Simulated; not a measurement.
# What went wrong? random rock-salt alloy of NbC and TiC (64 atoms)

Program: an electronic-structure code. The cell: 24 Nb, 32 C and 8 Ti.

input.yaml reads:

```yaml
crystal:
  lattice:
    - [8.869, 0.0, 0.0]
    - [0.0, 8.869, 0.0]
    - [0.0, 0.0, 8.869]
  atoms:
    - { symbol: Nb, position: [0.00198, 0.99925, 0.00135] }
    - { symbol: C, position: [0.2523, 0.00283, 0.999] }
    - { symbol: Nb, position: [0.99948, 0.25151, 0.2509] }
    - { symbol: C, position: [0.25246, 0.25115, 0.253] }
    - { symbol: Nb, position: [0.24845, 0.00359, 0.24898] }
    - { symbol: C, position: [0.00266, 0.00275, 0.24678] }
    - { symbol: Nb, position: [0.24732, 0.25408, 0.99804] }
    - { symbol: C, position: [0.00019, 0.25345, 0.99863] }
    - { symbol: Nb, position: [0.99906, 0.99993, 0.49986] }
    - { symbol: C, position: [0.25242, 0.00217, 0.49773] }
    - { symbol: Nb, position: [0.99944, 0.25379, 0.75141] }
    - { symbol: C, position: [0.25123, 0.25202, 0.75188] }
    - { symbol: Nb, position: [0.25188, 0.9971, 0.75044] }
    - { symbol: C, position: [0.99955, 0.00442, 0.7492] }
    - { symbol: Nb, position: [0.25131, 0.25076, 0.49709] }
    - { symbol: C, position: [0.99953, 0.24405, 0.49992] }
    - { symbol: Nb, position: [0.00307, 0.50025, 0.99635] }
    - { symbol: C, position: [0.25132, 0.49901, 0.99667] }
    [... 40 atom lines left out ...]
    - { symbol: Ti, position: [0.49671, 0.74877, 0.75087] }
    - { symbol: C, position: [0.75344, 0.74983, 0.75155] }
    - { symbol: Ti, position: [0.75097, 0.49884, 0.75093] }
    - { symbol: C, position: [0.50068, 0.50038, 0.749] }
    - { symbol: Nb, position: [0.74997, 0.75791, 0.49975] }
    - { symbol: C, position: [0.50022, 0.74924, 0.50378] }
kpoints:
  mp_grid: { grid: [2, 2, 2] }
hamiltonian:
  xc: pbe
scf:
  occupations: { method: gaussian, width: 0.05 }
  convergence: { dr2_threshold: -1.0e-06 }
  max_iter: 50
output:
  forces: true
```

On the command line:

```
dft run input.yaml --threads 4 --pin off --max-ram 8192MiB --backend cpu --events-out ev --progress --plain --runs-dir out
```

Output:

```text
Error: invalid value for `scf.convergence.dr2_threshold`: must be finite and > 0; got -0.000001 eV
```

The job ended after 0.02 s (4 threads of AMD EPYC 9R45, shared host; peak memory 0.042 GiB).

What is at fault here, and what would mend it?

A threshold that can't be met: scf.convergence.dr2_threshold = -1e-06.

The fix is to take out scf.convergence.dr2_threshold.

The program refused it before any cycle.

[Logs are printed without paths, hosts, clocks, repeated set-up lines and the standing remarks that a program may print on its own settings, such as how far it seeks lower states.]

[Hosts, paths, dates, database ids (printed as entryN), source tags and the programs' standing remarks are cut or masked in the printed files.]
